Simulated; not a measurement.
# S on V(110): change of the work function, part 2 of 5

How does S on the longbridge site change the work function of V(110) as the layer fills?

Plane-wave DFT, PBEsol, built-in PAW (the session's first sound run).

So far, work function, upper face (eV): step 2 (the clean slab) 4.75.

**3. The covered slab, k-mesh 4×4×1, coverage 0.111 ML**

System of this step: V36S (S/V(110)). The cell holds 37 atoms: 36 V and 1 S. Cell: a = 7.846 Å, b = 7.846 Å, c = 26.332 Å, α = 90.0°, β = 90.0°, γ = 70.5°. Vacuum lies along c.

The clean slab as it ended is repeated in the plane and the adsorbate is set on one face; the cell's size fixes the coverage, and the k-mesh shrinks with it to keep the sampling density about even. Adsorbate and upper layers relax, since the dipole depends on the height.

Input file input.yaml:

```yaml
crystal:
  lattice:
    - [6.4063874376, -4.53, 0.0]
    - [6.4063874376, 4.53, 0.0]
    - [0.0, 0.0, 26.3319305531]
  atoms:
    - { symbol: V, position: [0.0, 0.0, 0.3417903591] }
    - { symbol: V, position: [0.1666666667, 0.1666666667, 0.4228881911] }
    - { symbol: V, position: [0.0, 0.0, 0.5001611754] }
    - { symbol: V, position: [0.1666666667, 0.1666666667, 0.572795131] }
    - { symbol: V, position: [0.0, 0.3333333333, 0.3417903591] }
    - { symbol: V, position: [0.1666666667, 0.5, 0.4228881911] }
    - { symbol: V, position: [0.0, 0.3333333333, 0.5001611754] }
    - { symbol: V, position: [0.1666666667, 0.5, 0.572795131] }
    - { symbol: V, position: [0.0, 0.6666666667, 0.3417903591] }
    - { symbol: V, position: [0.1666666667, 0.8333333333, 0.4228881911] }
    - { symbol: V, position: [0.0, 0.6666666667, 0.5001611754] }
    - { symbol: V, position: [0.1666666667, 0.8333333333, 0.572795131] }
    - { symbol: V, position: [0.3333333333, 0.0, 0.3417903591] }
    - { symbol: V, position: [0.5, 0.1666666667, 0.4228881911] }
    - { symbol: V, position: [0.3333333333, 0.0, 0.5001611754] }
    - { symbol: V, position: [0.5, 0.1666666667, 0.572795131] }
    - { symbol: V, position: [0.3333333333, 0.3333333333, 0.3417903591] }
    - { symbol: V, position: [0.5, 0.5, 0.4228881911] }
    - { symbol: V, position: [0.3333333333, 0.3333333333, 0.5001611754] }
    - { symbol: V, position: [0.5, 0.5, 0.572795131] }
    - { symbol: V, position: [0.3333333333, 0.6666666667, 0.3417903591] }
    - { symbol: V, position: [0.5, 0.8333333333, 0.4228881911] }
    - { symbol: V, position: [0.3333333333, 0.6666666667, 0.5001611754] }
    - { symbol: V, position: [0.5, 0.8333333333, 0.572795131] }
    - { symbol: V, position: [0.6666666667, 0.0, 0.3417903591] }
    - { symbol: V, position: [0.8333333333, 0.1666666667, 0.4228881911] }
    - { symbol: V, position: [0.6666666667, 0.0, 0.5001611754] }
    - { symbol: V, position: [0.8333333333, 0.1666666667, 0.572795131] }
    - { symbol: V, position: [0.6666666667, 0.3333333333, 0.3417903591] }
    - { symbol: V, position: [0.8333333333, 0.5, 0.4228881911] }
    - { symbol: V, position: [0.6666666667, 0.3333333333, 0.5001611754] }
    - { symbol: V, position: [0.8333333333, 0.5, 0.572795131] }
    - { symbol: V, position: [0.6666666667, 0.6666666667, 0.3417903591] }
    - { symbol: V, position: [0.8333333333, 0.8333333333, 0.4228881911] }
    - { symbol: V, position: [0.6666666667, 0.6666666667, 0.5001611754] }
    - { symbol: V, position: [0.8333333333, 0.8333333333, 0.572795131] }
    - { symbol: S, position: [0.0, 0.0, 0.6582096409] }
kpoints:
  mp_grid: { grid: [4, 4, 1] }
hamiltonian:
  xc: pbesol
scf:
  occupations: { method: fermi_dirac, width: 0.1 }
  convergence: { dr2_threshold: 1.0e-08 }
efield:
  axis: 3
  dipole_correction: true
  ramp_position: 0.97
  ramp_width: 0.06
relax:
  f_tol: 0.02
  max_steps: 60
  constraints:
    - { sites: [0, 1, 4, 5, 8, 9, 12, 13, 16, 17, 20, 21, 24, 25, 28, 29, 32, 33] }
output:
  bader: true
  write_potential: true
  write_density: true
  volumetric_format: npy
```

Command:

```bash
$ dft run input.yaml --threads 4 --pin off --max-ram 12288MiB --backend cpu --events-out ev --progress --plain --runs-dir out
```

Numbers of over 12 decimals in the logs are rounded to 6 here.

The log of the run:

```text
[...]
Crystal: 37 atoms, lattice volume = 1528.354 Å³
Basis set: ecut = 420 eV, 29775 PW (Γ), exchange–correlation on 108×108×360 points (8 copies of the dense FFT grid, shifted against one another)
Bands: 285, of which v1, the nominal top of the filled ones, is band 237 counted from 1 (236 counted from 0)
Symmetry: 4 space group operations
[...]
k-points: 7 of 16
[...]
SCF iter   1: F=—  HF=-104738.444735 eV  |F-HF|=—  |Δ(HF+E_count)|=         —  Δρ=1.58e-2  dr2=5.16e1  ethr=1.77e-3  p=-0.012 e·Å  D=-1.37e-3 V/Å  ΔV_dip=0.04 eV  dr2_dipole=1.86e1  V_vac-E_F(+/−)=4.98/4.95 eV  ⟨swp⟩=11.1  Hψ=9780  notcnv=0  defer=1
[...]
SCF iter  11: F=-104737.909089 eV  HF=-104737.909088 eV  |F-HF|=7.76e-8  |Δ(HF+E_count)|=   1.95e-8  Δρ=3.95e-7  dr2=2.46e-9  ethr=2.11e-12  p=-0.126 e·Å  D=-1.49e-2 V/Å  ΔV_dip=0.39 eV  dr2_dipole=3.00e-13  V_vac-E_F(+/−)=5.28/4.89 eV  ⟨swp⟩=8.7  Hψ=14925  notcnv=0
SCF 1 converged in 11 iterations: F = -104737.909089 eV  dr2 = 2.46e-9
[...]
relax step   1: F+E_penalty+E_count = -104737.90908854 eV  Δ(F+E_penalty+E_count) = +0.000e0 eV  max|allowed force component| = 4.045e0 eV/Å  Δτ_max = 0.0000 Å  (11 SCF iters, accepted)
[...]
iter 1 solved again at ethr=1.61e-4 eV; its pass at ethr=3.10e-3 eV (dr2=7.65e-1 eV) is discarded
[...]
SCF iter  10: F=-104738.833043 eV  HF=-104738.833043 eV  |F-HF|=4.38e-9  |Δ(HF+E_count)|=   6.20e-8  Δρ=3.30e-7  dr2=2.87e-9  ethr=2.11e-12  p=-0.067 e·Å  D=-7.91e-3 V/Å  ΔV_dip=0.21 eV  dr2_dipole=3.99e-11  V_vac-E_F(+/−)=5.09/4.89 eV  ⟨swp⟩=10.1  Hψ=12749  notcnv=0
SCF 2 converged in 10 iterations: F = -104738.833043 eV  dr2 = 2.87e-9
relax step   2: F+E_penalty+E_count = -104738.83304287 eV  Δ(F+E_penalty+E_count) = -9.240e-1 eV  max|allowed force component| = 3.283e0 eV/Å  Δτ_max = 0.1949 Å  (10 SCF iters, accepted)
SCF iter   1: F=—  HF=-104739.501315 eV  |F-HF|=—  |Δ(HF+E_count)|=         —  Δρ=4.63e-3  dr2=9.04e-1  ethr=1.78e-3  p=-0.067 e·Å  D=-7.91e-3 V/Å  ΔV_dip=0.21 eV  dr2_dipole=1.04e-2  V_vac-E_F(+/−)=5.09/4.88 eV  ⟨swp⟩=4.7  Hψ=3793  notcnv=0
[...]
SCF iter  10: F=-104739.420395 eV  HF=-104739.420395 eV  |F-HF|=2.69e-8  |Δ(HF+E_count)|=   8.47e-8  Δρ=4.41e-7  dr2=4.06e-9  ethr=2.11e-12  p=-0.015 e·Å  D=-1.73e-3 V/Å  ΔV_dip=0.05 eV  dr2_dipole=3.80e-12  V_vac-E_F(+/−)=4.93/4.88 eV  ⟨swp⟩=10.7  Hψ=13207  notcnv=0
SCF 3 converged in 10 iterations: F = -104739.420395 eV  dr2 = 4.06e-9
relax step   3: F+E_penalty+E_count = -104739.42039547 eV  Δ(F+E_penalty+E_count) = -5.874e-1 eV  max|allowed force component| = 1.363e0 eV/Å  Δτ_max = 0.1950 Å  (10 SCF iters, accepted)
[...]
relax step   4: F+E_penalty+E_count = -104739.60208122 eV  Δ(F+E_penalty+E_count) = -1.817e-1 eV  max|allowed force component| = 1.332e-1 eV/Å  Δτ_max = 0.1971 Å  (10 SCF iters, accepted)
[...]
relax step   5: F+E_penalty+E_count = -104739.60822401 eV  Δ(F+E_penalty+E_count) = -6.143e-3 eV  max|allowed force component| = 4.447e-2 eV/Å  Δτ_max = 0.0288 Å  (9 SCF iters, accepted)
SCF iter   1: F=—  HF=-104739.611792 eV  |F-HF|=—  |Δ(HF+E_count)|=         —  Δρ=7.30e-4  dr2=3.60e-2  ethr=7.58e-5  p=0.010 e·Å  D=1.20e-3 V/Å  ΔV_dip=-0.03 eV  dr2_dipole=3.48e-3  V_vac-E_F(+/−)=4.85/4.89 eV  ⟨swp⟩=2.0  Hψ=3022  notcnv=0
[...]
SCF iter   8: F=-104739.608878 eV  HF=-104739.608878 eV  |F-HF|=2.63e-8  |Δ(HF+E_count)|=   3.67e-8  Δρ=4.20e-7  dr2=5.28e-9  ethr=2.11e-12  p=0.010 e·Å  D=1.14e-3 V/Å  ΔV_dip=-0.03 eV  dr2_dipole=9.05e-11  V_vac-E_F(+/−)=4.86/4.88 eV  ⟨swp⟩=10.6  Hψ=13454  notcnv=0
SCF 6 converged in 8 iterations: F = -104739.608878 eV  dr2 = 5.28e-9
[...]
relax step   6: F+E_penalty+E_count = -104739.60887820 eV  Δ(F+E_penalty+E_count) = -6.542e-4 eV  max|allowed force component| = 8.337e-3 eV/Å  Δτ_max = 0.0090 Å  (8 SCF iters, accepted)
NSCF: frozen V_eff on 7 k-points
[...]
SCF converged after 8 iterations
Free energy (F): -104739.608878 eV
[...]
Internal energy: -104737.678045 eV  (E = F + TS)
E sigma→0 (E₀):  -104738.643462 eV
Entropy (-TS):   -1.930833 eV (-52.185 meV/atom)
Fermi energy:    2.182651 eV
Dipole field:    D = 0.001143 V/Å  (p = 0.009654 e·Å, saw-weighted, corrected)
Work function:   Φ+ = 4.8549 eV   Φ− = 4.8850 eV
[...]
--- Forces (eV/Å), atoms counted from 1 ---
  atom   1  V      0.00000000     0.00000000     0.80508619
  atom   2  V     -0.05308411     0.00000000    -0.76562461
  atom   3  V      0.00000000     0.00000000    -0.00831609
  atom   4  V      0.00399318     0.00000000     0.00216026
  atom   5  V      0.00187972    -0.02024934     0.80061778
  atom   6  V     -0.02006016     0.02074970    -0.76349167
  atom   7  V     -0.00317242    -0.00076475     0.00402941
  atom   8  V     -0.00458047     0.00169450    -0.00015233
  atom   9  V     -0.00187972     0.02024934     0.80061778
  atom  10  V      0.00000000     0.00300348    -0.79524788
  atom  11  V      0.00317242     0.00076475     0.00402941
  atom  12  V      0.00000000    -0.00706042    -0.00434721
  atom  13  V      0.00187972     0.02024934     0.80061778
  atom  14  V     -0.02006016    -0.02074970    -0.76349167
  atom  15  V     -0.00317242     0.00076475     0.00402941
  atom  16  V     -0.00458047    -0.00169450    -0.00015233
  atom  17  V     -0.02370548     0.00000000     0.78434898
  atom  18  V      0.00000000     0.00000000    -0.99194212
  atom  19  V      0.00495999     0.00000000    -0.00717806
  atom  20  V      0.00000000     0.00000000    -0.00179341
  atom  21  V      0.00000000    -0.01830436     0.80198863
  atom  22  V      0.02006016     0.02074970    -0.76349167
  atom  23  V      0.00000000    -0.00683130    -0.00377517
  atom  24  V      0.00458047     0.00169450    -0.00015233
  atom  25  V     -0.00187972    -0.02024934     0.80061778
  atom  26  V      0.00000000    -0.00300348    -0.79524788
  atom  27  V      0.00317242    -0.00076475     0.00402941
  atom  28  V      0.00000000     0.00706042    -0.00434721
  atom  29  V      0.00000000     0.01830436     0.80198863
  atom  30  V      0.02006016    -0.02074970    -0.76349167
  atom  31  V      0.00000000     0.00683130    -0.00377517
  atom  32  V      0.00458047    -0.00169450    -0.00015233
  atom  33  V      0.02370548     0.00000000     0.78434898
  atom  34  V      0.05308411     0.00000000    -0.76562461
  atom  35  V     -0.00495999     0.00000000    -0.00717806
  atom  36  V     -0.00399318     0.00000000     0.00216026
  atom  37  S      0.00000000     0.00000000     0.00833699
  max |Σ_I F_I| component: 3.42e-5 eV/Å
--- Band table (eV; the first three rows and the last of 7) ---
  k-point 0: bands = [... 233 lower, 2.0917, 2.1906, 2.1962, 2.2197, 2.2269, 2.2463, 2.2980, 2.4032, ... 44 higher]
  k-point 1: bands = [... 233 lower, 2.0105, 2.0511, 2.1398, 2.1773, 2.2518, 2.3040, 2.3330, 2.3485, ... 44 higher]
  k-point 2: bands = [... 233 lower, 2.0172, 2.0417, 2.0429, 2.1873, 2.1944, 2.2188, 2.2217, 2.2408, ... 44 higher]
  k-point 6: bands = [... 233 lower, 2.0242, 2.0328, 2.0353, 2.0418, 2.0605, 2.1379, 2.1383, 2.1662, ... 44 higher]
--- Relaxed structure (6 steps of the walk, 6 accepted, 0 SCFs on fresh bases) ---
  F+E_penalty+E_count = -104739.60887820 eV   max|allowed force component| = 8.337e-3 eV/Å
  atoms:
    - { symbol: V, position: [0.0, 0.0, 0.341790] }
    - { symbol: V, position: [0.1666666667, 0.1666666667, 0.422888] }
    - { symbol: V, position: [0.0, 0.0, 0.499986] }
    - { symbol: V, position: [0.163654, 0.163654, 0.575844] }
    - { symbol: V, position: [0.0, 0.333333, 0.341790] }
    - { symbol: V, position: [0.1666666667, 0.5, 0.422888] }
    - { symbol: V, position: [0.000402279, 0.332830, 0.500801] }
    - { symbol: V, position: [0.169260, 0.498607, 0.572364] }
    - { symbol: V, position: [-5.551115123125783e-17, 0.666667, 0.341790] }
    - { symbol: V, position: [0.166667, 0.833333, 0.422888] }
    - { symbol: V, position: [-0.000402279, 0.667170, 0.500801] }
    - { symbol: V, position: [0.175944, 0.824056, 0.573866] }
    - { symbol: V, position: [0.333333, 0.0, 0.341790] }
    - { symbol: V, position: [0.5, 0.1666666667, 0.422888] }
    - { symbol: V, position: [0.332830, 0.000402279, 0.500801] }
    - { symbol: V, position: [0.498607, 0.169260, 0.572364] }
    - { symbol: V, position: [0.333333, 0.333333, 0.341790] }
    - { symbol: V, position: [0.500000, 0.500000, 0.422888] }
    - { symbol: V, position: [0.332794, 0.332794, 0.500127] }
    - { symbol: V, position: [0.500000, 0.500000, 0.572438] }
    - { symbol: V, position: [0.333333, 0.666667, 0.341790] }
    - { symbol: V, position: [0.5, 0.833333, 0.422888] }
    - { symbol: V, position: [0.335656, 0.664344, 0.498731] }
    - { symbol: V, position: [0.501393, 0.830740, 0.572364] }
    - { symbol: V, position: [0.666667, -5.551115123125783e-17, 0.341790] }
    - { symbol: V, position: [0.833333, 0.166667, 0.422888] }
    - { symbol: V, position: [0.667170, -0.000402279, 0.500801] }
    - { symbol: V, position: [0.824056, 0.175944, 0.573866] }
    - { symbol: V, position: [0.666667, 0.333333, 0.341790] }
    - { symbol: V, position: [0.833333, 0.5, 0.422888] }
    - { symbol: V, position: [0.664344, 0.335656, 0.498731] }
    - { symbol: V, position: [0.830740, 0.501393, 0.572364] }
    - { symbol: V, position: [0.666667, 0.666667, 0.341790] }
    - { symbol: V, position: [0.833333, 0.833333, 0.422888] }
    - { symbol: V, position: [0.667206, 0.667206, 0.500127] }
    - { symbol: V, position: [0.836346, 0.836346, 0.575844] }
    - { symbol: S, position: [0.0, 0.0, 0.634584] }
--- Bader charges: 37 sites ---
  site symbol  charge [e]  shift [e]
     0      V     -0.0850     0.0001
     1      V      0.0880     0.0002
     2      V      0.1122     0.0001
     3      V      0.1638     0.0005
     4      V     -0.0890     0.0000
     5      V      0.0874     0.0001
     6      V      0.0956     0.0002
     7      V     -0.1012     0.0000
     8      V     -0.0890     0.0000
     9      V      0.0818     0.0000
    10      V      0.0956     0.0002
    11      V      0.1896     0.0007
    12      V     -0.0890     0.0000
    13      V      0.0873     0.0001
    14      V      0.0955     0.0002
    15      V     -0.1012     0.0000
    16      V     -0.0879     0.0000
    17      V      0.0708     0.0001
    18      V      0.0735     0.0004
    19      V     -0.0696     0.0001
    20      V     -0.0838     0.0001
    21      V      0.0874     0.0001
    22      V      0.0774     0.0000
    23      V     -0.1012     0.0000
    24      V     -0.0890     0.0000
    25      V      0.0818     0.0000
    26      V      0.0955     0.0002
    27      V      0.1895     0.0007
    28      V     -0.0838     0.0001
    29      V      0.0873     0.0001
    30      V      0.0774     0.0000
    31      V     -0.1012     0.0000
    32      V     -0.0879     0.0000
    33      V      0.0879     0.0002
    34      V      0.0735     0.0004
    35      V      0.1638     0.0005
    36      S     -1.0039     0.0010
  estimated error of the sums over rays = 8.2e-4 e
```

The job ended after 17 min (4 threads of Arm Neoverse V1, shared host; peak memory 8 GiB; 69 min of CPU time).

Relaxation path:

```tsv
step	energy less that of the first step (eV)	largest force component (eV/Å)
1	0.0000	4.0446
2	-0.9240	3.2829
3	-1.5113	1.3627
4	-1.6930	0.1332
5	-1.6991	0.0445
6	-1.6998	0.0083
```

Forces are held to the 4 operations that the run works with; a distortion that breaks them can't arise in this run.

The atoms that moved most (Å):

```tsv
atom	dx	dy	dz	length
S37	0.000	0.000	-0.622	0.622
V4	-0.039	0.000	0.080	0.089
V36	0.039	0.000	0.080	0.089
V28	0.000	0.084	0.028	0.089
V12	0.000	-0.084	0.028	0.089
V31	0.000	0.021	-0.038	0.043
V23	0.000	-0.021	-0.038	0.043
V32	-0.008	0.018	-0.011	0.023
```

The relaxed structure:

```xyz
37
Lattice="6.4064 -4.5300 0.0000 6.4064 4.5300 0.0000 0.0000 0.0000 26.3319" Properties=species:S:1:pos:R:3
V     0.0000    0.0000    9.0000
V     2.1355    0.0000   11.1355
V     0.0000    0.0000   13.1656
V     2.0969    0.0000   15.1631
V     2.1355    1.5100    9.0000
V     4.2709    1.5100   11.1355
V     2.1348    1.5059   13.1871
V     4.2786    1.4919   15.0714
V     4.2709    3.0200    9.0000
V     6.4064    3.0200   11.1355
V     4.2716    3.0241   13.1871
V     6.4064    2.9360   15.1110
V     2.1355   -1.5100    9.0000
V     4.2709   -1.5100   11.1355
V     2.1348   -1.5059   13.1871
V     4.2786   -1.4919   15.0714
V     4.2709    0.0000    9.0000
V     6.4064    0.0000   11.1355
V     4.2640    0.0000   13.1693
V     6.4064    0.0000   15.0734
V     6.4064    1.5100    9.0000
V     8.5418    1.5100   11.1355
V     6.4064    1.4890   13.1326
V     8.5342    1.4919   15.0714
V     4.2709   -3.0200    9.0000
V     6.4064   -3.0200   11.1355
V     4.2716   -3.0241   13.1871
V     6.4064   -2.9360   15.1110
V     6.4064   -1.5100    9.0000
V     8.5418   -1.5100   11.1355
V     6.4064   -1.4890   13.1326
V     8.5342   -1.4919   15.0714
V     8.5418    0.0000    9.0000
V    10.6773    0.0000   11.1355
V     8.5488    0.0000   13.1693
V    10.7159    0.0000   15.1631
S     0.0000    0.0000   16.7098
```

This step gave:

```
energy at zero smearing        : -104738.6435 eV
work function, upper face      : 4.855 eV
work function, lower face      : 4.885 eV
dipole along the normal        : 0.009654 e·Å
step between the vacuum levels : -0.03009 eV
```

Running mean over 2.135 Å of the planar mean; the ramp of the sawtooth is left out. Table of electron's electrostatic potential energy less the Fermi level by z:

```tsv
z (Å)	electron's electrostatic potential energy less the Fermi level (eV)
3.5	4.88
4.0	4.88
4.5	4.88
5.0	4.87
5.5	4.85
6.0	4.76
6.5	4.47
7.0	3.61
7.5	1.05
8.0	-2.92
8.5	-6.46
9.0	-7.79
9.5	-7.79
10.0	-7.67
10.5	-7.64
11.0	-7.70
11.5	-8.06
12.0	-8.37
12.5	-8.30
13.0	-7.99
13.5	-8.53
14.0	-9.11
14.5	-9.06
15.0	-8.36
15.5	-7.39
16.0	-4.54
16.5	-0.776
17.0	2.18
17.5	3.50
18.0	4.27
18.5	4.69
19.0	4.82
19.5	4.85
20.0	4.85
20.5	4.85
21.0	4.85
21.5	4.85
22.0	4.85
22.5	4.85
23.0	4.85
```

The relaxation took 6 steps and lowered the energy by 1.7 eV; the largest force on the free atoms ends at 0.0083 eV/Å.

The covered face has 4.85 eV, +0.10 eV against the clean one; the bare back face has moved by -0.01 eV, a measure of how thin the slab is.

(Part 2 of 5 ends here.)

[Logs are printed without paths, hosts, clocks, repeated set-up lines and the standing remarks that a program may print on its own settings, such as how far it seeks lower states.]

[Hosts, paths, dates, database ids (printed as entryN), source tags and the programs' standing remarks are cut or masked in the printed files.]

[Maps of the electrostatic potential energy from the program leave out the sawtooth potential of an applied field or a dipole correction, so their vacuum need not be flat; planar profiles and work functions include it.]
